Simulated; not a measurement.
Entries from a set of simulations; values are calculated unless marked as measured.

Stack of 1T-PbBrI under germanene, shifted by two thirds of the diagonal in a perpendicular field. The cell holds 5 atoms: 1 I, 1 Pb, 1 Br and 2 Ge. Its edges and angles: a = 4.060 Å, b = 4.060 Å, c = 25.724 Å, α = 90.0°, β = 90.0°, γ = 120.0°. Regions: layer 1: 1T-PbBrI, 3 atoms (1 I, 1 Pb and 1 Br); layer 2: germanene, 2 atoms (2 Ge). Vacuum lies along c. The calculation used plane-wave DFT, LDA, built-in PAW (and 4 further levels or steps), with cutoff 420 eV, 12×12×1 k-mesh, smearing width 0.05 eV, 2 layers in one of its runs. The gap without field is 0.0617 eV. The ionisation energy, upper face is 4.85 eV, the electron affinity, upper face is 4.79 eV and the step between the vacuum levels is 0.452 eV. The equivalent conductor thickness, atoms held is 9.78 Å, the equivalent conductor thickness, atoms relaxed is 9.92 Å and the largest split over 2k that stays linear in k at 0.3 V/Å is 0.688 eV Å. It took 13 runs, 18 min in all on 4 threads of Arm Neoverse N1, shared host (the runs of this entry). The induced dipole equals that of a perfect conductor 9.78 Å thick, while the outer atoms lie 7.72 Å apart; an out-of-plane ε follows only once a thickness t is chosen, by 1 − 1/ε = 9.78 Å / t. The two faces differ: the vacuum level above lies 0.45 eV higher than the one below. The program's warnings: xc potential rough in thin density. Semilocal functionals give gaps that are too small, and excitons are not included. The field series itself is without spin-orbit coupling.

```xyz
5
Lattice="4.0599 0.0000 0.0000 -2.0300 3.5160 0.0000 0.0000 0.0000 25.7242" Properties=species:S:1:pos:R:3
I     2.0300    1.1720    9.0000
Pb    0.0000    0.0000   11.0926
Br    0.0000    2.3440   12.9410
Ge    0.0000    2.3440   16.0873
Ge    0.0000    0.0000   16.7242
```

[Logs are printed without paths, hosts, clocks, repeated set-up lines and the standing remarks that a program may print on its own settings, such as how far it seeks lower states.]

[Hosts, paths, dates, database ids (printed as entryN), source tags and the programs' standing remarks are cut or masked in the printed files.]

[Maps of the electrostatic potential energy from the program leave out the sawtooth potential of an applied field or a dipole correction, so their vacuum need not be flat; planar profiles and work functions include it.]
